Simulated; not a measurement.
# 1T-TiSe2 monolayer in a perpendicular field

What dipole does a perpendicular field induce in the 1T-TiSe2 monolayer? A positive field points along +c.

Method: plane-wave DFT, PBE-D3(BJ), built-in PAW, in the first sound run; inputs show where later runs differ.

Report form: the programs' logs are mostly left out.

**1. Set-up**

The cell holds 3 atoms: 2 Se and 1 Ti. Its edges and angles: a = 3.540 Å, b = 3.540 Å, c = 21.405 Å, α = 90.0°, β = 90.0°, γ = 120.0°. Vacuum lies along c.

**2. Relaxation**

The starting cell is a guess, so the in-plane lattice and the atoms are relaxed first, with the slab cut off from its images along the normal. The program lengthens the vector along the normal by itself, so c and the volume that it reports differ from the typed ones.

Input file input.yaml:

```yaml
crystal:
  lattice:
    - [3.54, 0.0, 0.0]
    - [-1.77, 3.0657299294, 0.0]
    - [0.0, 0.0, 21.4049375912]
  atoms:
    - { symbol: Se, position: [0.6666666667, 0.3333333333, 0.4204637347] }
    - { symbol: Ti, position: [0.0, 0.0, 0.5] }
    - { symbol: Se, position: [0.3333333333, 0.6666666667, 0.5795362653] }
  periodic: [true, true, false]
kpoints:
  mp_grid: { grid: [12, 12, 1] }
hamiltonian:
  xc: pbe
  dispersion: d3bj
scf:
  occupations: { method: fermi_dirac, width: 0.05 }
  convergence: { dr2_threshold: 1.0e-09 }
relax:
  f_tol: 0.004
  max_steps: 90
  cell: {}
output:
  write_potential: true
  write_density: true
  volumetric_format: npy
```

Run with:

```console
> dft run input.yaml --threads 4 --pin off --max-ram 6144MiB --backend cpu --events-out ev --progress --plain --runs-dir out
```

Elapsed: 14 s, on 4 threads of Arm Neoverse V2, shared host; peak memory 0.72 GiB; 53 s of CPU time.

Relaxation path:

```csv
step,energy less that of the first step (eV),largest force component (eV/Å),volume (Å³)
1,0.0000,1.4901,332.20
2,-0.2413,0.4426,328.35
3,-0.2631,0.0388,325.14
4,-0.2649,0.0117,322.39
5,-0.2650,0.0001,321.19
6*,-0.2649,0.0000,321.19
```

Relaxation steps marked * repeat the geometry before them on a plane-wave basis chosen anew for their cell, so energy and pressure can jump there.

Forces are held to the 12 operations that the run works with; a distortion that breaks them can't arise in this run.

```csv
cell as run,before,after,change
a (Å),3.540,3.481,-1.7 %
b (Å),3.540,3.481,-1.7 %
```

The atoms that moved most (Å, along periodic axes as changes of fractional coordinates times the final cell, across vacuum about the mean position):

```csv
atom,dx,dy,dz,length
Se3,0.000,0.000,-0.136,0.136
Se1,0.000,0.000,0.136,0.136
```

Final coordinates:

```xyz
3
Lattice="3.4809 0.0000 0.0000 -1.7404 3.0145 0.0000 0.0000 0.0000 30.6099" Properties=species:S:1:pos:R:3
Se    1.7404    1.0048    9.1361
Ti    0.0000    0.0000   10.7025
Se    0.0000    2.0097   12.2689
```

This step gave:

```
energy at zero smearing : -13442.0946 eV
```

The lattice constant a goes from 3.540 to 3.481 Å.

**3. Single point, field 0**

A sawtooth potential applies the field, turning back in the middle of the vacuum. With the dipole correction the typed value is the field outside the slab. The induced dipole is small, so the SCF threshold is tight.

The cell differs from the one that the last finished run ended in (c 30.610 → 21.133 Å).

Input file input.yaml:

```yaml
crystal:
  lattice:
    - [3.480870149, 0.0, 0.0]
    - [-1.7404350745, 3.0145219763, 0.0]
    - [0.0, 0.0, 21.1328157208]
  atoms:
    - { symbol: Se, position: [0.6666666667, 0.3333333333, 0.4258779388] }
    - { symbol: Ti, position: [0.0, 0.0, 0.5] }
    - { symbol: Se, position: [0.3333333333, 0.6666666667, 0.5741220612] }
kpoints:
  mp_grid: { grid: [18, 18, 1] }
  band_path:
    path: [[0, 0, 0], [0.5, 0, 0], [0.33333333, 0.33333333, 0], [0, 0, 0]]
    npoints: 16
hamiltonian:
  xc: pbe
  dispersion: d3bj
scf:
  occupations: { method: fermi_dirac, width: 0.02585 }
  convergence: { dr2_threshold: 1.0e-10 }
efield:
  axis: 3
  dipole_correction: true
  ramp_position: 0.97
  ramp_width: 0.06
  amplitude: 0
output:
  dos: { projected: true, e_range: [-6, 5] }
  bader: true
  write_potential: true
  write_density: true
  volumetric_format: npy
  elf: true
```

It took 13 s on 4 threads; peak memory 0.63 GiB; 50 s of CPU time.

This step gave:

- energy at zero smearing: -13442.0948 eV
- work function, upper face: 5.259 eV
- dipole along the normal: -1.79e-6 e·Å

Running mean over a fixed 2.8 Å (it still follows the layers) of the planar mean; the ramp of the sawtooth is left out. Electron's electrostatic potential energy less the Fermi level against z:

z (Å), electron's electrostatic potential energy less the Fermi level (eV) and a bar from the least value:
```
     2.94       5.26 ##############################
     3.38       5.26 ##############################
     3.82       5.26 ##############################
     4.11       5.26 ##############################
     4.55       5.26 ##############################
     4.99       5.26 ##############################
     5.43       5.25 ##############################
     5.87       5.23 ##############################
     6.16       5.18 ##############################
     6.60       4.98 #############################
     7.04       4.21 ###########################
     7.48       2.92 ########################
     7.92       1.47 ####################
     8.37      -0.10 ################
     8.66      -1.23 #############
     9.10      -3.22 ########
     9.54      -5.06 ###
     9.98      -5.85 #
    10.42      -6.07 
    10.71      -6.07 
    11.15      -5.85 #
    11.59      -5.06 ###
    12.03      -3.22 ########
    12.47      -1.23 #############
    12.77      -0.10 ################
    13.21       1.47 ####################
    13.65       2.92 ########################
    14.09       4.21 ###########################
    14.53       4.98 #############################
    14.97       5.18 ##############################
    15.26       5.23 ##############################
    15.70       5.25 ##############################
    16.14       5.26 ##############################
    16.58       5.26 ##############################
    17.02       5.26 ##############################
    17.32       5.26 ##############################
    17.76       5.26 ##############################
    18.20       5.26 ##############################
```

The density of states has structure finer than the step of the table below, so its rows give means over 0.25 eV, whole bins alone (the curve runs from -6 to 1.99 eV). Peaks (eV: height): -4.040: 16.5, -3.130: 6.66, -2.750: 6.14, -2.060: 8.13, 0.620: 7.51, 1.470: 10.5, 1.770: 15.7.

Table of density of states by energy, zero at the Fermi level; means over each step:

```csv
energy (eV),density of states (states/eV a cell)
-5.50,0
-5.25,0.0803
-5.00,0.949
-4.75,1.05
-4.50,1.93
-4.25,2.18
-4.00,5.76
-3.75,2.25
-3.50,1.00
-3.25,1.62
-3.00,3.16
-2.75,3.40
-2.50,3.48
-2.25,4.54
-2.00,4.38
-1.75,2.71
-1.50,2.14
-1.25,2.78
-1.00,2.34
-0.75,0.903
-0.50,0.519
-0.25,0.350
0.00,0.975
0.25,1.55
0.50,2.78
0.75,2.08
1.00,1.37
1.25,3.22
1.50,5.71
1.75,6.09
```

Projected DOS per atom over height of the atomic layer and energy from the Fermi level. Layers: Se Ti Se from below.

Ten even steps from '_' (0.00 states/eV) to '@' (4.88 states/eV), each cell a mean:
```
__**__
..@@..
__::__
__--__
__--__
__..__
______
______
::__::
..__..
::..::
------
::::::
::..::
..__..
..__..
--..--
......
______
______
______
______
```
Columns: height of the atomic layer (Å) from 9 to 12.1; rows upwards: energy from the Fermi level (eV) from -5.96 to 1.96.

Electronic bands along the path, in eV, zero at the Fermi level:

```csv
point,band 19,band 20,band 21,band 22,band 23,band 24,band 25,band 26
Γ,-2.09,-1.56,0.52,0.52,0.60,0.60,0.77,3.58
halfway,-2.77,-2.04,-1.15,-0.80,0.27,1.53,1.57,2.64
M,-2.76,-2.28,-1.95,-0.98,-0.09,1.47,1.88,3.45
halfway,-2.79,-2.59,-2.25,-2.03,0.71,1.53,1.73,2.82
K,-4.02,-2.77,-2.33,-2.33,1.27,1.49,1.49,2.99
halfway,-3.06,-2.08,-1.82,-1.09,0.71,1.25,1.75,2.62
Γ,-2.09,-1.56,0.52,0.52,0.60,0.60,0.77,3.58
```

Electrostatic potential energy in the ca plane at fractional y = 0.000, with atoms of Ti within 0.2 Å of it. With pseudopotentials it is smooth inside the atoms' cores, unlike the true potential.

Values in eV, 5 rows by 16 columns, each cell a mean:
```
  4   4   4   4   4   4   4   0 -23 -23   0   4   4   4   4   4
  4   4   4   4   4   4   2  -2  -5  -5  -2   2   4   4   4   4
  4   4   4   4   4   4   1  -6  -1  -1  -6   1   4   4   4   4
  4   4   4   4   4   4   3  -1 -10 -10  -1   3   4   4   4   4
  4   4   4   4   4   4   4  -1 -26 -25   0   4   4   4   4   4
```
Columns run along c (16.0 Å, from fractional 0.08 to 0.84 of the cell; values clipped at the 3rd and 97th percentile), rows up along a (3.5 Å). Atoms in or near the plane, at fractional coordinates: Ti at (0.50, 0.00).

Valence density in the ca plane at fractional y = 0.000, with atoms of Ti within 0.2 Å of it. It is the smooth field of the valence electrons, not physical close to the nuclei.

Ten steps, logarithmic in the rise over the least value, from '0' (0.00 × 1e0 e/Å³) to '9' (9.65 × 1e0 e/Å³), each cell a mean:
```
00000000000000000001125899631110000000000000
00000000000000000011223566422210000000000000
00000000000000000112332222233221000000000000
00000000000000000123333222233321000000000000
00000000000000000123333222233331000000000000
00000000000000000123332222233321000000000000
00000000000000000012223344322211000000000000
00000000000000000001124788522110000000000000
00000000000000000001125899731100000000000000
```
Columns run along c (16.0 Å, from fractional 0.08 to 0.84 of the cell), rows up along a (3.5 Å). Atoms in or near the plane, at fractional coordinates: Ti at (0.50, 0.00).

ELF in the ca plane at fractional y = 0.000, with atoms of Ti within 0.2 Å of it. It is the smooth field of the valence electrons, not physical close to the nuclei.

Values, 5 rows by 16 columns, each cell a mean:
```
0.00 0.00 0.00 0.00 0.00 0.01 0.10 0.22 0.39 0.39 0.22 0.10 0.01 0.00 0.00 0.00
0.00 0.00 0.00 0.00 0.00 0.09 0.47 0.65 0.30 0.31 0.65 0.46 0.09 0.00 0.00 0.00
0.00 0.00 0.00 0.00 0.01 0.17 0.64 0.73 0.46 0.47 0.73 0.63 0.16 0.01 0.00 0.00
0.00 0.00 0.00 0.00 0.00 0.06 0.35 0.56 0.28 0.28 0.56 0.35 0.05 0.00 0.00 0.00
0.00 0.00 0.00 0.00 0.00 0.01 0.06 0.14 0.38 0.37 0.14 0.06 0.01 0.00 0.00 0.00
```
Columns run along c (16.0 Å, from fractional 0.08 to 0.84 of the cell), rows up along a (3.5 Å). Atoms in or near the plane, at fractional coordinates: Ti at (0.50, 0.00).

The work function of the upper face is 5.26 eV.

**4. Atoms held, field 0.1 V/Å**

Changes to input.yaml since step 3:

```diff
@@ -25,6 +25,4 @@
   ramp_width: 0.06
-  amplitude: 0
+  amplitude: 0.1
 output:
-  dos: { projected: true, e_range: [-6, 5] }
-  bader: true
   write_potential: true
@@ -32,2 +30 @@
   volumetric_format: npy
-  elf: true
```

The job ended after 8.1 s (4 threads; peak memory 0.59 GiB).

The dipole is 0.0311 e·Å.

**5. Single point, field -0.1 V/Å**

Changes to input.yaml since step 4:

```diff
@@ -25,3 +25,3 @@
   ramp_width: 0.06
-  amplitude: 0.1
+  amplitude: -0.1
 output:
```

Elapsed: 7.9 s, on 4 threads; peak memory 0.59 GiB; 30 s of CPU time.

The dipole is -0.0311 e·Å.

**6. Atoms held, field 0.5 V/Å**

Changes to input.yaml since step 5:

```diff
@@ -25,3 +25,3 @@
   ramp_width: 0.06
-  amplitude: -0.1
+  amplitude: 0.5
 output:
```

Run time: 8.4 s. Hardware: 4 threads; peak memory 0.6 GiB.

The dipole is 0.156 e·Å.

**7. Atoms held, field -0.3 V/Å**

Changes to input.yaml since step 6:

```diff
@@ -25,4 +25,6 @@
   ramp_width: 0.06
-  amplitude: 0.5
+  amplitude: -0.3
 output:
+  dos: { projected: true, e_range: [-6, 5] }
+  bader: true
   write_potential: true
@@ -30 +32,2 @@
   volumetric_format: npy
+  elf: true
```

Elapsed: 14 s, on 4 threads; peak memory 0.61 GiB; 54 s of CPU time.

The dipole is -0.0933 e·Å.

**8. Response, atoms held**

This step: plane-wave DFT, PBE-D3(BJ), built-in PAW; response to a field along the normal, atoms held.

The dipoles give the slope, and the difference of two potentials shows where the field is screened.

This step gave:

```yaml
equivalent_conductor_thickness_p_eps_0ae: 5.362 Å
distance_between_the_outer_atoms: 3.133 Å
```

Table of dipole of the cell by applied field:

```csv
applied field (V/Å),dipole of the cell (e·Å)
-0.300,-0.0933
-0.100,-0.0311
0.000,-1.8e-6
0.100,0.0311
0.500,0.156
```

Local field over the applied field, running mean. From the potentials at -0.1 and 0.1 V/Å; running mean over 2.5 Å. Local field over applied field against z:

z (Å), local field over applied field and a bar:
```
     4.11      0.999 ##############################
     4.40      0.999 ##############################
     4.84      0.997 ##############################
     5.14      0.994 ##############################
     5.58      0.986 ##############################
     5.87      0.973 #############################
     6.16      0.952 #############################
     6.60      0.891 ###########################
     6.90      0.825 #########################
     7.19      0.738 ######################
     7.63      0.586 #################
     7.92      0.480 ##############
     8.37      0.324 #########
     8.66      0.227 ######
     8.95      0.148 ####
     9.39      0.074 ##
     9.69      0.052 #
     9.98      0.038 
    10.42      0.025 
    10.71      0.025 
    11.15      0.038 
    11.45      0.052 #
    11.74      0.074 ##
    12.18      0.148 ####
    12.47      0.227 ######
    12.77      0.324 #########
    13.21      0.480 ##############
    13.50      0.586 #################
    13.94      0.738 ######################
    14.24      0.825 #########################
    14.53      0.891 ###########################
    14.97      0.952 #############################
    15.26      0.973 #############################
    15.56      0.986 ##############################
    16.00      0.994 ##############################
    16.29      0.997 ##############################
    16.73      0.999 ##############################
    17.02      0.999 ##############################
```

Electrons, planar mean, per unit field. Table of induced electron density by z:

z (Å), induced electron density (e/Å³ per V/Å) and a bar from the least value:
```
     4.11    0.00000 ###############
     4.55    0.00001 ###############
     4.99    0.00002 ###############
     5.43    0.00005 ###############
     5.87    0.00012 ###############
     6.31    0.00031 ################
     6.75    0.00073 ##################
     7.19    0.00162 ######################
     7.63    0.00303 ###########################
     8.07    0.00370 ##############################
     8.51    0.00179 ######################
     8.95    0.00056 #################
     9.39    0.00073 ##################
     9.83   -0.00032 ##############
    10.27   -0.00071 ############
    10.86    0.00071 ##################
    11.30    0.00032 ################
    11.74   -0.00073 ############
    12.18   -0.00056 #############
    12.62   -0.00179 ########
    13.06   -0.00370 
    13.50   -0.00303 ###
    13.94   -0.00162 ########
    14.38   -0.00073 ############
    14.82   -0.00031 ##############
    15.26   -0.00012 ###############
    15.70   -0.00005 ###############
    16.14   -0.00002 ###############
    16.58   -0.00001 ###############
    17.02    0.00000 ###############
```

By hand: between -0.1 and 0.1 V/Å the dipole changes by 0.06219 e·Å, a slope of 0.3109 e·Å²/V. A perfect conductor of thickness t has p = ε₀AEt, so t = 180.95 × 0.3109 / 10.493 = 5.36 Å (e/ε₀ = 180.95 V·Å, A in Å²).

The induced dipole is that of a conductor 5.36 Å thick.

[end of part 1 of 2]

[Logs are printed without paths, hosts, clocks, repeated set-up lines and the standing remarks that a program may print on its own settings, such as how far it seeks lower states.]

[Hosts, paths, dates, database ids (printed as entryN), source tags and the programs' standing remarks are cut or masked in the printed files.]

[Maps of the electrostatic potential energy from the program leave out the sawtooth potential of an applied field or a dipole correction, so their vacuum need not be flat; planar profiles and work functions include it.]

[The density of states shown here was stored with 400 of the rows of the run's finer table, so its peaks can read low, often by over a quarter, or be missed, and its means over a window can be off by a tenth or more.]
